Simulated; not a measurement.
# How HfN (Fm-3m) expands on warming

Aim: the lattice, expansion, heat capacity and bulk modulus of HfN as it warms.

Method: DFT LDA, scalar-relativistic, plane waves, PAW; PAW set soft_1.

Report form: the programs' logs are mostly left out.

The database entry behind the starting cell differs from later determinations by our own check (about 0.3 % short), so it need not match the best structure at ambient conditions.

### 1. Starting point

Symmetry: Fm-3m, No. 225, cubic system. The conventional cell has a = 4.512 Å, b = 4.512 Å, c = 4.512 Å, α = 90.00°, β = 90.00°, γ = 90.00°. Nearest to Hf lie 6 N at 2.26 Å. Nearest to N lie 6 Hf at 2.26 Å. Farther neighbours and most contacts between anions are not listed.

Structure file:

```
Hf N
1.0
     0.00000    2.25600    2.25600
     2.25600    0.00000    2.25600
     2.25600    2.25600    0.00000
Hf N
1 1
Cartesian
  0.0000 0.0000 0.0000
  2.2560 2.2560 2.2560
```

### 2. Probe on a coarse mesh

A cheap single point shows whether the cell is a metal or an insulator and how far it is from rest; that sets the k-mesh and the occupations of what follows.

input.yaml

```yaml
crystal:
  lattice:
    - [0.0, 2.256, 2.256]
    - [2.256, 0.0, 2.256]
    - [2.256, 2.256, 0.0]
  atoms:
    - { symbol: Hf, position: [0.0, 0.0, 0.0] }
    - { symbol: "N", position: [0.5, 0.5, 0.5] }
kpoints:
  mp_grid: { grid: [8, 8, 8] }
hamiltonian:
  xc: lda
  pseudopotentials: { kind: paw, paw: { folder: soft_1 }, xc_functional: pbe }
scf:
  occupations: { method: gaussian, width: 0.1 }
  lower_state_search: "off"
output:
  forces: true
  stress: true
  eigenvalues: true
```

Launch:

```console
$ dft run input.yaml --threads 8 --pin off --max-ram 16384MiB --backend cpu --events-out ev --progress --plain --runs-dir out
```

Wall time 0.38 s (8 threads of Arm Neoverse V2, shared host); peak memory 0.29 GiB.

This run has no spin polarisation although its electron count is odd.

Numbers from this step:

```
pressure          : -8.021 GPa
volume per atom   : 11.48 Å³/atom
gap on the k-mesh : 0 eV
```

The start is under -8.0 GPa at this level and looks like a metal on this mesh.

### 3. A loose first relaxation

The start is far from rest, so a relaxation with loose thresholds first brings it near the minimum.

input.yaml: that of step 2 with these lines changed.

```diff
@@ -20 +20,6 @@
   eigenvalues: true
+relax:
+  adjacent_minimum: "off"
+  f_tol: 0.05
+  max_steps: 80
+  cell: { stress_tol: 0.5 }
```

Elapsed: 1.1 s, on 8 threads; peak memory 0.31 GiB.

Relaxation path:

```
step  energy less that of the first step (eV)  largest force component (eV/Å)  pressure (GPa)  volume (Å³)
   1                                   0.0000                          0.0000           -8.02        22.96
   2                                  -0.0138                          0.0000            4.84        21.99
   3                                  -0.0179                          0.0000           -0.21        22.35
  4*                                  -0.0164                          0.0000           -0.30        22.35
```

Relaxation steps marked * repeat the geometry before them on a plane-wave basis chosen anew for their cell, so energy and pressure can jump there.

Forces are held to the 48 operations that the run works with; a distortion that breaks them can't arise in this run.

```
conventional cell, symmetrised  before  after  change
                         a (Å)   4.512  4.471  -0.9 %
                         b (Å)   4.512  4.471  -0.9 %
                         c (Å)   4.512  4.471  -0.9 %
              volume (Å³/atom)   11.48  11.17  -2.7 %
```

Final coordinates:

```cif
data_structure
_symmetry_space_group_name_H-M 'P 1'
_symmetry_Int_Tables_number 1
_cell_length_a 3.1616
_cell_length_b 3.1616
_cell_length_c 3.1616
_cell_angle_alpha 60.000
_cell_angle_beta 60.000
_cell_angle_gamma 60.000
_cell_volume 22.35
loop_
_atom_site_label
_atom_site_type_symbol
_atom_site_fract_x
_atom_site_fract_y
_atom_site_fract_z
_atom_site_occupancy
Hf1 Hf 0.00000 0.00000 0.00000 1
N2 N 0.50000 0.50000 0.50000 1
```

Numbers from this step:

| Quantity | Value |
| --- | --- |
| pressure | -0.3044 GPa |
| volume per atom | 11.17 Å³/atom |

The relaxation ends with a pressure of -0.30 GPa.

### 4. Relaxation

Phonons are second derivatives about a minimum, so cell and atoms are relaxed first, inside the symmetry of the start.

input.yaml, the sections that differ from step 3:

```yaml
crystal:
  lattice:
    - [0.0, 2.2355764702, 2.2355764702]
    - [2.2355764702, 0.0, 2.2355764702]
    - [2.2355764702, 2.2355764702, 0.0]
  atoms:
    - { symbol: Hf, position: [0.0, 0.0, 0.0] }
    - { symbol: "N", position: [0.5, 0.5, 0.5] }
kpoints:
  mp_grid: { grid: [16, 16, 16] }
output:
  forces: true
  stress: true
  eigenvalues: true
  write_density: true
  write_potential: true
  elf: true
  volumetric_format: npy
relax:
  adjacent_minimum: "off"
  f_tol: 0.005
  max_steps: 80
  cell: { stress_tol: 0.05 }
# hamiltonian, scf: as in step 3
```

It took 2.8 s on 8 threads; peak memory 0.39 GiB.

Little changed from the start: no atom moved by 0.005 Å and no cell edge by 0.1 %.

Numbers from this step:

| Property | Result |
| --- | --- |
| pressure | -0.008626 GPa |
| volume per atom | 11.15 Å³/atom |

Electrostatic potential energy in the ac plane of the conventional cell at fractional y = 0.000, with atoms of Hf and N within 0.2 Å of it. With pseudopotentials it is smooth inside the atoms' cores, unlike the true potential.

Ten even steps from '_' (-30 eV) to '@' (21 eV), each cell a mean:
```
++--==##@@++____::%%@@**--==
----**%%@@%%++==##@@@@##==--
++**%%@@@@@@@@@@@@@@@@@@##**
%%@@@@@@@@%%####%%@@@@@@@@@@
##@@@@@@%%**====++##@@@@@@%%
..==@@@@**----==--++%%@@##::
__..##%%++--++**====##@@==__
__::%%@@**--==++--==##@@++__
==##@@@@##==------**%%@@%%++
@@@@@@@@@@##**++**%%@@@@@@@@
##%%@@@@@@@@@@%%@@@@@@@@%%##
==++##@@@@@@%%##@@@@@@%%**==
==--++%%@@##::..==@@@@**----
**====##@@==____..##%%++--++
```
Columns run along a (4.5 Å; values clipped at the 3rd and 97th percentile), rows up along c (4.5 Å), edges of the conventional cell, whose origin can differ from the input's. Atoms in or near the plane, at fractional coordinates: Hf at (0.00, 0.00), Hf at (0.50, 0.50), N at (0.50, 0.00), N at (0.00, 0.50).

ELF in the ac plane of the conventional cell at fractional y = 0.000, with atoms of Hf and N within 0.2 Å of it. It is the smooth field of the valence electrons, not physical close to the nuclei.

Ten even steps from '_' (0.14) to '@' (0.85), each cell a mean:
```
@@@@++__++%%++--##%%::::%%@@
%%##--__==%%%%%%@@##....++%%
--::____::==++++++--____..::
::....________..________..::
%%##++..__--++**==..__--##%%
**%%##..::##@@@@%%==__++@@##
__**%%::--%%@@@@@@**..++%%--
--##%%::::%%@@@@@@++__++%%++
%%@@##....++%%%%##--__==%%%%
++++--____..::--::____::==++
..________..::::....________
**==..__--##%%%%##++..__--++
@@%%==__++@@##**%%##..::##@@
@@@@**..++%%--__**%%::--%%@@
```
Columns run along a (4.5 Å), rows up along c (4.5 Å), edges of the conventional cell, whose origin can differ from the input's. Atoms in or near the plane, at fractional coordinates: Hf at (0.00, 0.00), Hf at (0.50, 0.50), N at (0.50, 0.00), N at (0.00, 0.50).

Valence density in the ac plane of the conventional cell at fractional y = 0.000, with atoms of Hf and N within 0.2 Å of it. It is the smooth field of the valence electrons, not physical close to the nuclei.

Ten steps, logarithmic in the rise over the least value, from '_' (0 e/Å³) to '@' (50 e/Å³), each cell a mean:
```
@@##--....::====--::__::++%%
**==..____..::--::..__..--++
::..________......______..::
..__________....____________
::..______..--==::..____..::
----..__..==##%%**::__..::--
==--::..::**@@@@%%==....--==
==--::__::++%%@@##--....::==
--::..__..--++**==..____..::
....______..::::..________..
..____________..__________..
==::..____..::::..______..--
%%**::__..::------..__..==##
@@%%==....--====--::..::**@@
```
Columns run along a (4.5 Å), rows up along c (4.5 Å), edges of the conventional cell, whose origin can differ from the input's. Atoms in or near the plane, at fractional coordinates: Hf at (0.00, 0.00), Hf at (0.50, 0.50), N at (0.50, 0.00), N at (0.00, 0.50).

### 5. Relaxing to small residual forces and stress

The relaxation is repeated with tighter thresholds on force and stress, since phonons are sensitive to what is left; a change of mesh or smearing in the input moves the cell too.

input.yaml, the sections that differ from step 4:

```yaml
crystal:
  lattice:
    - [0.0, 2.2341344353, 2.2341344353]
    - [2.2341344353, 0.0, 2.2341344353]
    - [2.2341344353, 2.2341344353, 0.0]
  atoms:
    - { symbol: Hf, position: [0.0, 0.0, 0.0] }
    - { symbol: "N", position: [0.5, 0.5, 0.5] }
scf:
  occupations: { method: methfessel_paxton, width: 0.2 }
  lower_state_search: "off"
relax:
  adjacent_minimum: "off"
  f_tol: 0.001
  max_steps: 60
  cell: { stress_tol: 0.01 }
# kpoints, hamiltonian, output: as in step 4
```

Elapsed: 2.4 s, on 8 threads; peak memory 0.4 GiB; 15 s of CPU time.

Little changed from the start: no atom moved by 0.005 Å and no cell edge by 0.1 %.

Numbers from this step:

```
pressure : -5.59e-4 GPa
```

Valence density in the ac plane of the conventional cell at fractional y = 0.000, with atoms of Hf and N within 0.2 Å of it. It is the smooth field of the valence electrons, not physical close to the nuclei.

Ten steps, logarithmic in the rise over the least value, from '0' (0 e/Å³) to '9' (50 e/Å³), each cell a mean:
```
97311244320258
64100123210135
21000011100012
10000011000000
21000134210012
33101478620123
43212699841134
43202589731124
32101356410012
11000122100001
10000001000001
42100122100013
86201233310147
98411344321269
```
Columns run along a (4.5 Å), rows up along c (4.5 Å), edges of the conventional cell, whose origin can differ from the input's. Atoms in or near the plane, at fractional coordinates: Hf at (0.00, 0.00), Hf at (0.50, 0.50), N at (0.50, 0.00), N at (0.00, 0.50).

Electrostatic potential energy in the ac plane of the conventional cell at fractional y = 0.000, with atoms of Hf and N within 0.2 Å of it. With pseudopotentials it is smooth inside the atoms' cores, unlike the true potential.

Values in eV, 14 rows by 14 columns, each cell a mean:
```
 -2 -10  -7  10  17  -1 -25 -29 -15  12  16   2 -12  -5
-12 -10   1  15  20  15  -1  -6   7  19  18   9  -6 -12
  0   5  13  19  21  20  17  16  19  20  20  16   9   2
 15  17  19  20  19  15  10   9  12  17  20  20  18  16
  9  16  21  19  13   1  -7  -9  -4   8  17  20  19  12
-21  -5  16  17   5 -10 -10  -8 -12  -4  12  19   7 -15
-30 -21   9  15   0 -12  -2   3  -8  -9   9  16  -6 -29
-29 -15  12  16   2 -12  -5  -2 -10  -7  10  17  -1 -25
 -6   7  19  18   9  -6 -12 -12 -10   1  15  20  15  -1
 16  19  20  20  16   9   2   0   5  13  19  21  20  17
  9  12  17  20  20  18  16  15  17  19  20  19  15  10
 -9  -4   8  17  20  19  12   9  16  21  19  13   1  -7
 -8 -12  -4  12  19   7 -15 -21  -5  16  17   5 -10 -10
  3  -8  -9   9  16  -6 -29 -30 -21   9  15   0 -12  -2
```
Columns run along a (4.5 Å; values clipped at the 3rd and 97th percentile), rows up along c (4.5 Å), edges of the conventional cell, whose origin can differ from the input's. Atoms in or near the plane, at fractional coordinates: Hf at (0.00, 0.00), Hf at (0.50, 0.50), N at (0.50, 0.00), N at (0.00, 0.50).

ELF in the ac plane of the conventional cell at fractional y = 0.000, with atoms of Hf and N within 0.2 Å of it. It is the smooth field of the valence electrons, not physical close to the nuclei.

Values, 14 rows by 14 columns, each cell a mean:
```
0.85 0.82 0.56 0.21 0.52 0.76 0.49 0.38 0.70 0.72 0.29 0.34 0.73 0.84
0.76 0.66 0.37 0.17 0.46 0.74 0.76 0.76 0.78 0.64 0.26 0.23 0.54 0.73
0.36 0.28 0.16 0.15 0.30 0.46 0.52 0.53 0.50 0.38 0.20 0.14 0.23 0.34
0.29 0.28 0.24 0.18 0.15 0.17 0.21 0.21 0.19 0.15 0.15 0.20 0.26 0.29
0.73 0.70 0.54 0.24 0.16 0.37 0.56 0.59 0.48 0.26 0.15 0.38 0.64 0.72
0.61 0.75 0.70 0.28 0.28 0.66 0.82 0.83 0.77 0.48 0.19 0.50 0.78 0.70
0.17 0.61 0.73 0.29 0.36 0.76 0.85 0.85 0.83 0.59 0.21 0.53 0.76 0.38
0.38 0.70 0.72 0.29 0.34 0.73 0.84 0.85 0.82 0.56 0.21 0.52 0.76 0.49
0.76 0.78 0.64 0.26 0.23 0.54 0.73 0.76 0.66 0.37 0.17 0.46 0.74 0.76
0.53 0.50 0.38 0.20 0.14 0.23 0.34 0.36 0.28 0.16 0.15 0.30 0.46 0.52
0.21 0.19 0.15 0.15 0.20 0.26 0.29 0.29 0.28 0.24 0.18 0.15 0.17 0.21
0.59 0.48 0.26 0.15 0.38 0.64 0.72 0.73 0.70 0.54 0.24 0.16 0.37 0.56
0.83 0.77 0.48 0.19 0.50 0.78 0.70 0.61 0.75 0.70 0.28 0.28 0.66 0.82
0.85 0.83 0.59 0.21 0.53 0.76 0.38 0.17 0.61 0.73 0.29 0.36 0.76 0.85
```
Columns run along a (4.5 Å), rows up along c (4.5 Å), edges of the conventional cell, whose origin can differ from the input's. Atoms in or near the plane, at fractional coordinates: Hf at (0.00, 0.00), Hf at (0.50, 0.50), N at (0.50, 0.00), N at (0.00, 0.50).

The residual pressure is -5.6e-4 GPa, small enough for phonons.

(Continued in part 2 of 2.)

[Logs are printed without paths, hosts, clocks, repeated set-up lines and the standing remarks that a program may print on its own settings, such as how far it seeks lower states.]

[Hosts, paths, dates, database ids (printed as entryN), source tags and the programs' standing remarks are cut or masked in the printed files.]

[A step with changed settings may run another functional than the one named; its input shows which.]
